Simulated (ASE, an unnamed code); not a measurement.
# Random fluorite-type alloy of CaF2 and CdF2 (96 atoms): cheaper and dearer calculations compared, part 2 of 3

One fixed geometry of random fluorite-type alloy of CaF2 and CdF2 (96 atoms) is solved on a ladder of settings. A setting counts as converged where the r.m.s. difference of forces stays under 1 % of the r.m.s. force.

unnamed code; Kohn-Sham DFT, PBE, PAW (set soft_2), plane waves.

The cell: 12 Ca, 64 F and 20 Cd. The host structure and its lattice constant were typed by rule, without a check against the phase diagram. Only the Γ point is sampled, in a cell whose shortest periodic width is 11 Å.

So far. Step 3 (Support functions medium): Forces differ from the reference by 0.76 meV/Å r.m.s., 0.092 % of their size, well within a tolerance of 1 %; the energy by -6.2 meV/atom. It took 2.5 min and 13 cycles; the reference's time can't be set against it, since the two runs asked for unlike analyses. Step 4 (Cutoff 600 eV): Forces differ from the reference by 0.58 meV/Å r.m.s., 0.070 % of their size, well within a tolerance of 1 %; the energy by -4.3 meV/atom.

### Step 5. Cutoff 350 eV

A lower cutoff means fewer plane waves; the question is what that does to the forces. It goes from 420 to 350 eV.

input.yaml

```yaml
crystal:
  lattice:
    - [10.8348, 0.0, 0.0]
    - [0.0, 10.8348, 0.0]
    - [0.0, 0.0, 10.8348]
  atoms:
    [... the 96 atom lines of step 2 ...]
kpoints:
  mp_grid: { grid: [1, 1, 1] }
hamiltonian:
  xc: pbe
scf:
  occupations: { method: fixed }
output:
  forces: true
  stress: true
  populations: intrinsic
  dos:
    method: { smearing: { sigma: 0.1 } }
    de: 0.1
    projected: { site_lists: { Ca: [Ca], Cd: [Cd], F: [F] } }
  eigenvalues: true
basis:
  ecutwfc: "350 eV"
```

Run with:

```
dft run input.yaml --threads 8 --pin off --max-ram 15872MiB --backend cpu --events-out ev --progress --plain --runs-dir out
```

Numbers of over 12 decimals in the logs are rounded to 6 here.

The program printed:

```text
Warning: basis.ecutwfc = 350 eV is below the records' recommended 420 eV, and the density's cutoff is lower with it unless basis.ecutrho_ratio is high enough to keep the records' density cutoff: compare with a run at a higher cutoff
[...]
Crystal: 96 atoms, lattice volume = 1271.928 Å³
Basis set: ecut = 350 eV, 18949 PW (Γ), exchange–correlation on 144×144×144 points (8 copies of the dense FFT grid, shifted against one another)
Bands: 581, of which v1, the nominal top of the filled ones, is band 484 counted from 1 (483 counted from 0)
Symmetry: 1 space group operations
[...]
k-points: 1
[...]
SCF iter   1: F=—  HF=-238704.954923 eV  |F-HF|=—  |Δ(HF+E_count)|=         —  Δρ=7.40e-3  dr2=1.34e-1  ethr=1.77e-3  ⟨swp⟩=5.0  Hψ=1797  notcnv=0  defer=95
[...]
SCF iter   8: F=—  HF=-238705.004026 eV  |F-HF|=—  |Δ(HF+E_count)|=   2.19e-6  Δρ=7.24e-6  dr2=4.21e-7  ethr=2.66e-10  ⟨swp⟩=2.0  Hψ=880  notcnv=0  defer=90
SCF iter   9: F=-238705.004027 eV  HF=-238705.004027 eV  |F-HF|=2.97e-8  |Δ(HF+E_count)|=   6.53e-7  Δρ=2.82e-6  dr2=8.65e-8  ethr=1.03e-11  ⟨swp⟩=14.0  Hψ=3215  notcnv=0
SCF 1 converged in 9 iterations: F = -238705.004027 eV  dr2 = 8.65e-8
[...]
SCF converged after 9 iterations
Free energy (F): -238705.004027 eV
[...]
Internal energy: -238705.004027 eV  (E = F + TS)
E sigma→0 (E₀):  -238705.004027 eV
Fermi energy:    5.820106 eV
[...]
Σ components = -238705.004027   (vs F -238705.004027, Δ=0.00e0)
--- Forces (eV/Å), atoms counted from 1 ---
  atom   1  Ca     0.05097817    -0.09350184     0.39810188
  atom   2  F     -0.00357879     0.56353813     0.20530815
  atom   3  F      0.51725753    -0.03189086     0.49341334
  atom   4  Cd     0.95619242     0.93248514     0.69945905
[...]
atom  96  F     -0.39314535     0.23673517    -0.01861829
  max |Σ_I F_I| component: 8.03e-5 eV/Å
--- Stress (GPa, compression-positive) ---
        7.202014       0.338444      -0.199419
        0.338444       7.170851      -0.716410
       -0.199419      -0.716410       6.944554
  P = ⅓ Tr σ = 7.1058 GPa (71.058 kbar)
--- Band table (eV) ---
[...]
--- intrinsic populations: 96 sites ---
  site symbol       q [e]
     0     Ca      8.2637
     1      F      7.8399
     2      F      7.8154
[...]
95      F      7.7923
  spilling = 0.000000 (of n_electrons = 968.000000)
```

Wall time 16 s (8 threads of Arm Neoverse V1, shared host); peak memory 1.8 GiB; 2 min of CPU time.

The program notes that the cutoff lies under the one recommended for these potentials.

Forces differ from the reference by 6.2 meV/Å r.m.s., 0.75 % of their size, within a tolerance of 1 %; the energy by +74 meV/atom and the pressure by -0.027 GPa.

### Step 6. Norm-conserving potentials (1320 eV)

The potentials are swapped, which tests an error that a higher cutoff doesn't remove. Both sets freeze the same number of core electrons. Besides, the cutoff goes from 420 to 1320 eV.

This step: Kohn-Sham DFT, PBE, norm-conserving pseudopotentials, plane waves (unnamed code).

input.yaml, the sections that differ from step 5:

```yaml
hamiltonian:
  xc: pbe
  pseudopotentials: { kind: nc }
output:
  forces: true
  stress: true
  populations: true
  dos:
    method: { smearing: { sigma: 0.15 } }
    de: 0.1
    projected: { site_lists: { Ca: [Ca], Cd: [Cd], F: [F] } }
  eigenvalues: true
# crystal, kpoints, scf: as in step 5
# basis: removed
```

The program printed:

```text
[...]
Crystal: 96 atoms, lattice volume = 1271.928 Å³
Basis set: ecut = 1320 eV, 138745 PW (Γ), exchange–correlation on 270×270×270 points (8 copies of the dense FFT grid, shifted against one another)
Bands: 581, of which v1, the nominal top of the filled ones, is band 484 counted from 1 (483 counted from 0)
Symmetry: 1 space group operations
[...]
k-points: 1
[...]
SCF iter   1: F=—  HF=-151989.738466 eV  |F-HF|=—  |Δ(HF+E_count)|=         —  Δρ=2.19e-1  dr2=5.11e2  ethr=3.10e-3  ⟨swp⟩=8.0  Hψ=3128  notcnv=0  defer=95
[...]
SCF iter  12: F=—  HF=-151820.926167 eV  |F-HF|=—  |Δ(HF+E_count)|=   2.03e-6  Δρ=4.45e-6  dr2=2.25e-7  ethr=1.58e-10  ⟨swp⟩=2.0  Hψ=880  notcnv=0  defer=95
SCF iter  13: F=-151820.926168 eV  HF=-151820.926168 eV  |F-HF|=3.35e-8  |Δ(HF+E_count)|=   4.53e-7  Δρ=1.26e-6  dr2=2.40e-8  ethr=1.03e-11  ⟨swp⟩=19.0  Hψ=4292  notcnv=0
SCF 1 converged in 13 iterations: F = -151820.926168 eV  dr2 = 2.40e-8
SCF converged after 13 iterations
Free energy (F): -151820.926168 eV
[...]
Internal energy: -151820.926168 eV  (E = F + TS)
E sigma→0 (E₀):  -151820.926168 eV
Fermi energy:    5.906255 eV
[...]
Σ components = -151820.926168   (vs F -151820.926168, Δ=0.00e0)
--- Forces (eV/Å), atoms counted from 1 ---
  atom   1  Ca     0.05050228    -0.09519361     0.39797894
  atom   2  F     -0.00526552     0.57918667     0.22130105
  atom   3  F      0.52713803    -0.03057422     0.49676772
  atom   4  Cd     0.96519250     0.93920616     0.70535201
[...]
atom  96  F     -0.40488789     0.23790002    -0.01964379
  max |Σ_I F_I| component: 9.24e-5 eV/Å
--- Stress (GPa, compression-positive) ---
        7.192649       0.337996      -0.198513
        0.337996       7.162679      -0.713807
       -0.198513      -0.713807       6.912905
  P = ⅓ Tr σ = 7.0894 GPa (70.894 kbar)
--- Band table (eV) ---
[...]
--- Löwdin populations: 96 sites ---
  site symbol       q [e]
     0     Ca      8.2805
     1      F      7.7456
     2      F      7.7302
[...]
95      F      7.7148
  spilling = 0.005363 (of n_electrons = 968.000000)
```

The job ended after 1.9 min (8 threads; peak memory 8.6 GiB; 15 min of CPU time).

Forces differ from the reference by 3.2 meV/Å r.m.s., 0.39 % of their size; the pressure by -0.044 GPa and the gap by -0.0092 eV.

### Step 7. Another try, on a changed input

A doubtful change is made on purpose, to see how the program answers.

This step: Kohn-Sham DFT, PBE, PAW (set soft_2), plane waves (unnamed code).

input.yaml, the sections that differ from step 6:

```yaml
hamiltonian:
  xc: pbe
scf:
  occupations: { method: fixed }
  max_iter: 80
output:
  forces: true
magnetization:
  spin_polarized: 2.5
# crystal, kpoints: as in step 6
```

The program printed:

```text
Error: YAML parse error: error: line 113 column 19: invalid boolean (strict mode expects true/false)
   --> <input>:113:19
    |
111 |   forces: true
112 | magnetization:
113 |   spin_polarized: 2.5
    |                   ^ invalid boolean (strict mode expects true/false)
```

The job ended after 0.02 s (8 threads; peak memory 0.15 GiB).

The run ended with an error.

The program's message: “Error: YAML parse error: error: line 113 column 19: invalid boolean (strict mode expects true/false)”

The fault in the input: a value that the key doesn't take (magnetization.spin_polarized = 2.5). The fix is to take out magnetization.spin_polarized.

### Step 8. Other settings

Changed here: hamiltonian.pseudopotentials.accuracy = "standard" and hamiltonian.pseudopotentials.kind = "nc".

This step: Kohn-Sham DFT, PBE, norm-conserving pseudopotentials, plane waves (unnamed code).

input.yaml, the sections that differ from step 7:

```yaml
hamiltonian:
  xc: pbe
  pseudopotentials: { kind: nc, accuracy: standard }
scf:
  occupations: { method: fixed }
output:
  forces: true
  stress: true
  populations: true
  dos:
    method: { smearing: { sigma: 0.1 } }
    de: 0.1
    projected: { site_lists: { Ca: [Ca], Cd: [Cd], F: [F] } }
  eigenvalues: true
# crystal, kpoints: as in step 7
# magnetization: removed
```

The program printed:

```text
[...]
Crystal: 96 atoms, lattice volume = 1271.928 Å³
Basis set: ecut = 1387.780699 eV, 149397 PW (Γ), exchange–correlation on 270×270×270 points (8 copies of the dense FFT grid, shifted against one another)
Bands: 581, of which v1, the nominal top of the filled ones, is band 484 counted from 1 (483 counted from 0)
Symmetry: 1 space group operations
[...]
k-points: 1
[...]
SCF iter   1: F=—  HF=-151283.641417 eV  |F-HF|=—  |Δ(HF+E_count)|=         —  Δρ=2.15e-1  dr2=4.96e2  ethr=3.10e-3  ⟨swp⟩=8.0  Hψ=3033  notcnv=0  defer=95
[...]
SCF iter  11: F=—  HF=-151115.426839 eV  |F-HF|=—  |Δ(HF+E_count)|=   3.89e-6  Δρ=8.83e-6  dr2=6.16e-7  ethr=2.09e-10  ⟨swp⟩=2.0  Hψ=972  notcnv=0  defer=95
SCF iter  12: F=-151115.426840 eV  HF=-151115.426840 eV  |F-HF|=9.09e-8  |Δ(HF+E_count)|=   5.37e-7  Δρ=2.37e-6  dr2=6.20e-8  ethr=1.03e-11  ⟨swp⟩=16.0  Hψ=4604  notcnv=0
SCF 1 converged in 12 iterations: F = -151115.426840 eV  dr2 = 6.20e-8
SCF converged after 12 iterations
Free energy (F): -151115.426840 eV
[...]
Internal energy: -151115.426840 eV  (E = F + TS)
E sigma→0 (E₀):  -151115.426840 eV
Fermi energy:    5.912726 eV
[...]
Σ components = -151115.426840   (vs F -151115.426840, Δ=0.00e0)
--- Forces (eV/Å), atoms counted from 1 ---
  atom   1  Ca     0.05675729    -0.10060562     0.40303184
  atom   2  F     -0.00296038     0.57361092     0.21933204
  atom   3  F      0.52986753    -0.03132311     0.49884492
  atom   4  Cd     0.96437263     0.93700277     0.69954363
[...]
atom  96  F     -0.40056838     0.23565972    -0.02061753
  max |Σ_I F_I| component: 1.08e-4 eV/Å
--- Stress (GPa, compression-positive) ---
        7.006905       0.334082      -0.195518
        0.334082       6.975771      -0.706132
       -0.195518      -0.706132       6.729410
  P = ⅓ Tr σ = 6.9040 GPa (69.040 kbar)
--- Band table (eV) ---
[...]
--- Löwdin populations: 96 sites ---
  site symbol       q [e]
     0     Ca      8.2793
     1      F      7.7481
     2      F      7.7325
[...]
95      F      7.7169
  spilling = 0.005254 (of n_electrons = 968.000000)
```

Elapsed: 2 min, on 8 threads; peak memory 9 GiB.

Forces differ from the reference by 4.8 meV/Å r.m.s., 0.58 % of their size; the pressure by -0.23 GPa and the gap by +0.017 eV.

### Step 9. What each setting buys

Each row is set against the plane-wave reference (Kohn-Sham DFT, PBE, PAW (set soft_2), plane waves; r.m.s. force component 0.830 eV/Å). Energies are set beside the reference only for runs with its functional, potentials and electron count. The program adds a Pulay correction for the finite basis to its stress, so pressure follows the cutoff otherwise than in a code without one. Times are for 8 threads of Arm Neoverse V1, shared host. The reference's time includes Bader charges, ELF and grids, which some other runs skip.

```
                                                                                            run  Δ force, r.m.s. (meV/Å)  share of r.m.s. force (%)  Δ energy (meV/atom)  Δ pressure (GPa)  Δ gap (eV)  cycles     time  host memory (GiB)
                                                                                      reference                        -                          -                    -                 -           -       9     92 s                2.1
                                                                       support functions medium                    0.763                     0.0919                -6.18           -0.0055     -3.0e-4      13  2.5 min                5.0
                                                                                  cutoff 600 eV                    0.585                     0.0705                -4.34           -0.0013      2.0e-4       9     32 s                3.3
                                                                                  cutoff 350 eV                     6.20                      0.747                 73.6           -0.0274      0.0011       9     16 s                1.8
                                                           norm-conserving potentials (1320 eV)                     3.22                      0.388                    -           -0.0438     -0.0092      13  1.9 min                8.6
hamiltonian.pseudopotentials.accuracy = "standard" and hamiltonian.pseudopotentials.kind = "nc"                     4.79                      0.576                    -            -0.229      0.0168      12    2 min                9.0
```

### Step 10. What the reference run shows

With the settings judged, the reference run is read for its physics.

Length of the force by element:

```
element  coordination  atoms  mean length of the force (eV/Å)  spread  least  most
     Ca           all     12                             1.73   0.958  0.413  4.33
     Cd           all     20                             1.35    0.49  0.842  2.40
      F           all     64                             1.12   0.678  0.210  3.97
```

Löwdin charges by element (they lack the spilled electrons, 0.055 e an atom on average):

```
element  coordination  atoms  mean charge (e)  spread   least    most
     Ca           all     12             1.74  0.0028    1.73    1.74
     Cd           all     20             1.55  0.0057    1.54    1.57
      F           all     64           -0.728  0.0152  -0.767  -0.701
```

Charge against the make-up of the first shell:

```
Cd neighbours of F  atoms  mean charge (e)
                 0      1           -0.767
                 1      8           -0.751
                 2     20           -0.737
                 3     28           -0.719
                 4      7           -0.705
```

Bader charges by element:

```
element  coordination  atoms  mean Bader charge (e)  spread   least    most
     Ca           all     12                   1.65  0.0124    1.63    1.67
     Cd           all     20                   1.47  0.0051    1.46    1.48
      F           all     64                 -0.769  0.0198  -0.818  -0.735
```

Density of states as counts of states in windows of 1 eV (from the Fermi level), total and the larger projections:

```
from (eV)  to (eV)  total    F p   Cd d  Ca p
      -18      -17   40.0    0.5    0.0  36.8
      -17      -16   14.6    0.3    0.0  13.2
      -16      -15    3.8    0.1    0.0   3.4
      -15       -7    0.0    0.0    0.0   0.0
       -7       -6   12.9    2.9    9.9   0.0
       -6       -5  134.8   21.2  112.4   0.1
       -5       -4   60.4   10.1   48.6   0.0
       -4       -3   58.1   46.9    5.6   0.2
       -3       -2  112.5  100.5    7.7   0.3
       -2       -1  116.4  105.4    8.2   0.4
       -1        0   87.3   79.8    6.6   0.1
        0        1    1.5    1.5    0.1   0.0
        1        3    0.0    0.0    0.0   0.0
        3        4    2.0    0.1    0.0   0.0
        4        5    4.3    0.8    0.0   0.0
```

With fixed occupations the program's Fermi level is the highest filled level; weight inside the gap is the broadening of levels at its edges.

Between -26 and -18 eV lie 142 more states.

The stored curve holds about 784 of the 968 electrons; the rest, give or take the few that broadening carries across the Fermi level, lie in deeper levels below its range.

The levels nearest the highest filled one (over half full), pooled over k-points and spins:

```
level less the highest filled one (eV)  occupation
                                -0.310           2
                                -0.254           2
                                -0.220           2
                                -0.184           2
                               -0.0892           2
                                     0           2
                                  3.28           0
                                  4.57           0
                                  4.79           0
                                  5.05           0
                                  5.25           0
                                  5.51           0
```

Electrostatic potential energy in the ac plane at fractional y = 0.003, with atoms of Ca and Cd within 0.2 Å of it. With pseudopotentials it is smooth inside the atoms' cores, unlike the true potential.

Values in eV, 13 rows by 16 columns, each cell a mean:
```
-22   0  11  12  11  11   4 -14 -16   1  11  12  12  11   4 -19
  6  10  11   7   6   9  10   7   7  10  11   8   7  10  10   7
 12  11   5 -18 -22  -1  10  11  12  11   5 -12 -14   1  11  12
 12  11   4 -21 -25  -2  10  12  12  12   2 -17 -19  -2  11  12
 10  11  11   6   5  10  12  10  10  12  11   4   3  10  12  11
-10   2  11  12  12  12   7  -8 -10   5  12  13  12  13   9  -5
-21  -6  10  12  12  11   1 -18 -20  -2  11  13  13  12   4 -16
 -3   6  12  12  11  12   9   0  -1   8  13  12  12  13  10   0
 12  12  10   1  -1   8  12  12  12  12  10   1   1   9  12  12
 13  12   3 -25 -28  -5  10  12  12  11   1 -18 -19  -1  11  13
 12  12   7 -11 -16   2  11  11  11  11   5 -10 -11   4  12  12
  5  10  12  10   9  11  10   4   3   9  11   9   9  11  11   6
-24  -1  11  12  12  11   2 -17 -19  -2  10  12  12  11   3 -21
```
Columns run along a (10.8 Å; values clipped at the 3rd and 97th percentile), rows up along c (10.8 Å). Atoms in or near the plane, at fractional coordinates: Ca at (0.00, 0.99), Ca at (0.25, 0.24), Cd at (0.01, 0.50), Ca at (0.25, 0.76), Cd at (0.50, 0.00), Cd at (0.74, 0.24), Cd at (0.50, 0.50), Cd at (0.75, 0.75).

(Continued in part 3 of 3.)

[Logs are printed without paths, hosts, clocks, repeated set-up lines and the standing remarks that a program may print on its own settings, such as how far it seeks lower states.]

[Hosts, paths, dates, database ids (printed as entryN), source tags and the programs' standing remarks are cut or masked in the printed files.]
